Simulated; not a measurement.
# Simulated STM of Fe(100)-c(2x2)-Br, top site, part 3 of 3

Aim: Tersoff-Hamann images and vacuum spectra of Fe(100)-c(2x2)-Br, top site.

Plane-wave DFT, PBE, built-in PAW (the session's first sound run).

So far, work function, upper face (eV): step 2 (relaxation) 5.55.

### 3. Band densities for the images (continued)

Level of this step: plane-wave DFT, PBE, built-in PAW; Tersoff-Hamann images.

Band density in the ca plane at fractional y = 0.000, with atoms of Fe and Br within 0.2 Å of it.

Ten steps, logarithmic in the rise over the least value, from '0' (0.0 Å⁻³) to '9' (1.4 Å⁻³), each cell a mean:
```
12577411137984112468630120121100000000000000
12344311124553111245310111111000000000000000
11222222222222222222210011110000000000000000
11112245531112565321100000000000000000000000
11111268842113797421100000000000000000000000
11111269842113898321100000000000000000000000
11111257642113676421100000000000000000000000
11112233321112343222110000000000000000000000
11233221123432112234210111111000000000000000
12466311136774112357520121111000000000000000
12587411137984112579730220121100000000000000
```
Columns run along c (16.0 Å, from fractional 0.29 to 0.92 of the cell), rows up along a (4.1 Å). Atoms in or near the plane, at fractional coordinates: Fe at (0.34, 0.00), Fe at (0.39, 0.50), Fe at (0.45, 0.00), Fe at (0.50, 0.50), Fe at (0.56, 0.00), Br at (0.65, 0.00).

By hand: a state at energy E under a flat barrier decays with κ = 0.512 √(barrier in eV) Å⁻¹. For the window at +0.1 V the mean barrier is 5.54 − (+0.05) = 5.49 eV, so κ = 1.20 Å⁻¹ for states at the zone centre; the fit gives 1.34 Å⁻¹. It is larger, as for states with momentum along the surface, which decay faster.

Over the biases and setpoints the corrugation runs from 0.47 to 0.98 Å.

### 4. Varying the input

A run with a changed input: it repeats the earlier run that gave the images with kpoints.mp_grid.grid from [16, 16, 1] to [4, 4, 1]; its output block differs too.

input.yaml

```yaml
crystal:
  lattice:
    - [4.058792924, 0.0, 0.0]
    - [0.0, 4.058792924, 0.0]
    - [0.0, 0.0, 25.3099058349]
  atoms:
    - { symbol: Fe, position: [0.0, 0.0, 0.3358368876], spin: 2.5 }
    - { symbol: Fe, position: [0.5, 0.5, 0.3358368876], spin: 2.5 }
    - { symbol: Fe, position: [0.0, 0.5, 0.3925340562], spin: 2.5 }
    - { symbol: Fe, position: [0.5, 0.0, 0.3925340562], spin: 2.5 }
    - { symbol: Fe, position: [0.0, 0.0, 0.4489654657], spin: 2.5 }
    - { symbol: Fe, position: [0.5, 0.5, 0.4490771327], spin: 2.5 }
    - { symbol: Fe, position: [0.0, 0.5, 0.5047523824], spin: 2.5 }
    - { symbol: Fe, position: [0.5, 0.0, 0.5047523824], spin: 2.5 }
    - { symbol: Fe, position: [0.0, 0.0, 0.560262172], spin: 2.5 }
    - { symbol: Fe, position: [0.5, 0.5, 0.5610252406], spin: 2.5 }
    - { symbol: Br, position: [0.0, 0.0, 0.6506202669] }
magnetization:
  spin_polarized: true
kpoints:
  mp_grid: { grid: [4, 4, 1] }
hamiltonian:
  xc: pbe
scf:
  occupations: { method: fermi_dirac, width: 0.05 }
  convergence: { dr2_threshold: 1.0e-09 }
  n_extra_bands: 23
efield:
  axis: 3
  dipole_correction: true
  ramp_position: 0.97
  ramp_width: 0.06
output:
  band_densities: [{ e_range: [-0.5, 0] }, { e_range: [0, 0.5] }]
  write_potential: true
  write_density: true
  volumetric_format: npy
```

Launch:

```
> dft run input.yaml --threads 4 --pin off --max-ram 12288MiB --backend cpu --events-out ev --progress --plain --runs-dir out
```

Numbers of over 12 decimals in the logs are rounded to 6 here.

Output:

```text
[...]
Crystal: 11 atoms, lattice volume = 416.950 Å³
Basis set: ecut = 420 eV, 8141 PW (Γ)
Bands: 107, of which v1, the nominal top of the filled ones, is band 84 counted from 1 (83 counted from 0)
Symmetry: 8 space group operations
k-points: 6 of 16
[...]
Starting moments: Σ|m| = 25 μB on 10 of 11 sites
[...]
SCF iter   1: F=—  HF=-47582.962076 eV  |F-HF|=—  |Δ(HF+E_count)|=         —  Δρ=5.25e-2 (↑2.92e-2 ↓5.25e-2)  dr2=2.89e1  dr2_m=5.33e0  M=25.987 μB ∫|m|=26.283 μB  β_m=1.00  ethr=3.10e-3  p=0.000 e·Å  D=8.27e-7 V/Å  ΔV_dip=-0.00 eV  dr2_dipole=5.03e-4  V_vac-E_F(+/−)=7.21/7.21 eV  ⟨swp⟩=9.5  Hψ=6686  notcnv=0  defer=4
[...]
SCF iter  17: F=-47584.511671 eV  HF=-47584.511671 eV  |F-HF|=7.28e-10  |Δ(HF+E_count)|=  4.37e-10  Δρ=2.96e-7 (↑2.48e-7 ↓2.96e-7)  dr2=9.71e-10  dr2_m=7.19e-11  M=26.911 μB ∫|m|=28.091 μB  ethr=1.00e-12  p=-0.150 e·Å  D=-6.50e-2 V/Å  ΔV_dip=1.65 eV  dr2_dipole=4.89e-11  V_vac-E_F(+/−)=5.62/3.97 eV  ⟨swp⟩=11.0  Hψ=5544  notcnv=0
SCF 1 converged in 17 iterations: F = -47584.511671 eV  dr2 = 9.71e-10
[...]
SCF converged after 17 iterations
Magnetization: 26.9106 μB (96.9553 up, 70.0447 down)
Absolute magnetization: 28.0911 μB (∫|ρ↑−ρ↓|, with the PAW one-centre terms)
[...]
Per-site moments (μB) at R_I (Å): [(3.002407, 1.025266), (3.015837, 1.025266), (2.439110, 1.023666), (2.439110, 1.023666), (2.510977, 1.019809), (2.465792, 1.019143), (2.409594, 1.018159), (2.409594, 1.018159), (2.809506, 0.943369), (3.054232, 1.022715), (0.093775, 0.943369)]
Free energy (F): -47584.511671 eV
[...]
Internal energy: -47584.397453 eV  (E = F + TS)
E sigma→0 (E₀):  -47584.454562 eV
Entropy (-TS):   -0.114219 eV (-10.384 meV/atom)
Fermi energy:    2.317778 eV
Dipole field:    D = -0.065035 V/Å  (p = -0.149856 e·Å, saw-weighted, corrected)
Work function:   Φ+ = 5.6162 eV   Φ− = 3.9701 eV
[...]
--- Band table (eV; the first three rows and the last of 12) ---
  k-point 0 ↑: bands = [... 80 lower, 0.9311, 0.9699, 0.9699, 1.2638, 1.2678, 1.3634, 1.3712, 1.3822, ... 19 higher]
  k-point 1 ↑: bands = [... 80 lower, 1.0282, 1.0585, 1.0927, 1.1258, 1.1976, 1.2070, 1.2410, 1.2540, ... 19 higher]
  k-point 2 ↑: bands = [... 80 lower, 0.9874, 1.0310, 1.0391, 1.0835, 1.1413, 1.1871, 1.2334, 1.2805, ... 19 higher]
  k-point 5 ↓: bands = [... 80 lower, 3.3888, 3.3888, 3.6969, 3.7748, 3.7847, 3.7847, 3.8249, 3.9753, ... 19 higher]
--- Band densities, each state counted as filled ---
  window                                       electrons  max residual (eV)  cut levels
  e_range: [-0.5, 0]                 3.937500 + 2.875000             4.1e-6           0
  e_range: [0, 0.5]                  0.812500 + 4.000000             4.2e-6           0
```

It took 39 s on 4 threads of Intel Xeon Platinum 8259CL at 2.50GHz (Skylake/Cascade Lake), shared host; peak memory 1.5 GiB; 2.4 min of CPU time.

| quantity | this run | earlier run | difference |
| --- | --- | --- | --- |
| work function, upper face (eV) | 5.616 | 5.545 | 0.071 |
| work function, lower face (eV) | 3.970 | 3.893 | 0.078 |
| dipole along the normal (e·Å) | -0.1499 | -0.1504 | 5.6e-4 |
| total moment (μB) | 26.91 | 26.79 | 0.12 |
| decay constant at -0.5 V (Å⁻¹) | 1.294 | 1.301 | -0.0077 |
| corrugation at -0.5 V, setpoint from 3.5 Å (Å) | 0.6424 | 0.7347 | -0.092 |
| corrugation at -0.5 V, setpoint from 3.5 Å, polarised tip (Å) | 0.6421 | 0.7365 | -0.094 |
| decay constant at +0.5 V (Å⁻¹) | 1.463 | 1.361 | 0.10 |
| corrugation at +0.5 V, setpoint from 3.5 Å (Å) | 0.7838 | 0.5898 | 0.19 |

What moves beyond 0.01 in its unit (for the dipole 0.5 % and 5e-5 e·Å, for corrugations under 0.1 Å a tenth of their size): corrugation at +0.5 V, setpoint from 3.5 Å (+0.194 Å), decay constant at +0.5 V (+0.102 Å⁻¹), corrugation at -0.5 V, setpoint from 3.5 Å, polarised tip (-0.0945 Å), corrugation at -0.5 V, setpoint from 3.5 Å (-0.0923 Å) and work function, lower face (+0.0775 eV), among others.

The change shows in the results, which are not taken further.

### 5. A changed input

An input spoilt on purpose, to show how the run answers: it repeats the earlier run that gave the images with kpoints.KSPACING to 400, and scf.max_iter set to 50; its output block differs too.

Changes to input.yaml since step 4:

```diff
@@ -20,3 +20,4 @@
 kpoints:
-  mp_grid: { grid: [4, 4, 1] }
+  mp_grid: { grid: [16, 16, 1] }
+  KSPACING: 400
 hamiltonian:
@@ -27,2 +28,3 @@
   n_extra_bands: 23
+  max_iter: 50
 efield:
```

Output:

```text
Error: YAML parse error: error: line 22 column 3: unknown field `KSPACING`, expected one of mp_grid, list, band_path, initial_grid, further_shifts
  --> <input>:22:3
   |
20 | kpoints:
21 |   mp_grid: { grid: [16, 16, 1] }
22 |   KSPACING: 400
   |   ^ unknown field `KSPACING`, expected one of mp_grid, list, band_path, initial_grid, further_shifts
23 | hamiltonian:
24 |   xc: pbe
   |
```

The job ended after 0.03 s (4 threads; peak memory 0.029 GiB).

The program refused the input before any cycle.

The program's message: “Error: YAML parse error: error: line 22 column 3: unknown field `KSPACING`, expected one of mp_grid, list, band_path, initial_grid, further_shifts”

The fault put into the input: a keyword of another program.

### 6. Outcome

| Property | Result |
| --- | --- |
| work function | 5.54 eV |
| filled states, sample bias -0.1 V, setpoint the mean density at 3.5 Å | corrugation 0.77 Å, highest over Br |
| filled states, sample bias -0.5 V, setpoint the mean density at 3.5 Å | corrugation 0.73 Å, highest over Br |
| filled states, sample bias -1 V, setpoint the mean density at 3.5 Å | corrugation 0.69 Å, highest over Br |
| empty states, sample bias +0.1 V, setpoint the mean density at 3.5 Å | corrugation 0.98 Å, highest over Br |
| empty states, sample bias +0.5 V, setpoint the mean density at 3.5 Å | corrugation 0.59 Å, highest over Br |
| empty states, sample bias +1 V, setpoint the mean density at 3.5 Å | corrugation 0.47 Å, highest over Br |

The bright spots lie over Br in the filled states and over Br in the empty states, with corrugations from 0.47 to 0.98 Å. Between 3 and 5 Å the density falls as exp(−2κz) with κ from 1.29 to 1.37 Å⁻¹, so the current drops by a factor of 13 to 15 per ångström. A spin-polarised tip changes the corrugation; over all biases run the largest change is from 0.47 to 0.63 Å. Windows of 0.1 eV or less hold few states of the mesh, so their images are sensitive to sampling. The Tersoff-Hamann model takes an s-wave tip and leaves out forces between tip and sample. The in-plane cell was held at the value typed in, not relaxed. The magnetic order is the one reached from the typed start; other orders were not compared. Spin-orbit coupling is left out.

[Logs are printed without paths, hosts, clocks, repeated set-up lines and the standing remarks that a program may print on its own settings, such as how far it seeks lower states.]

[Hosts, paths, dates, database ids (printed as entryN), source tags and the programs' standing remarks are cut or masked in the printed files.]
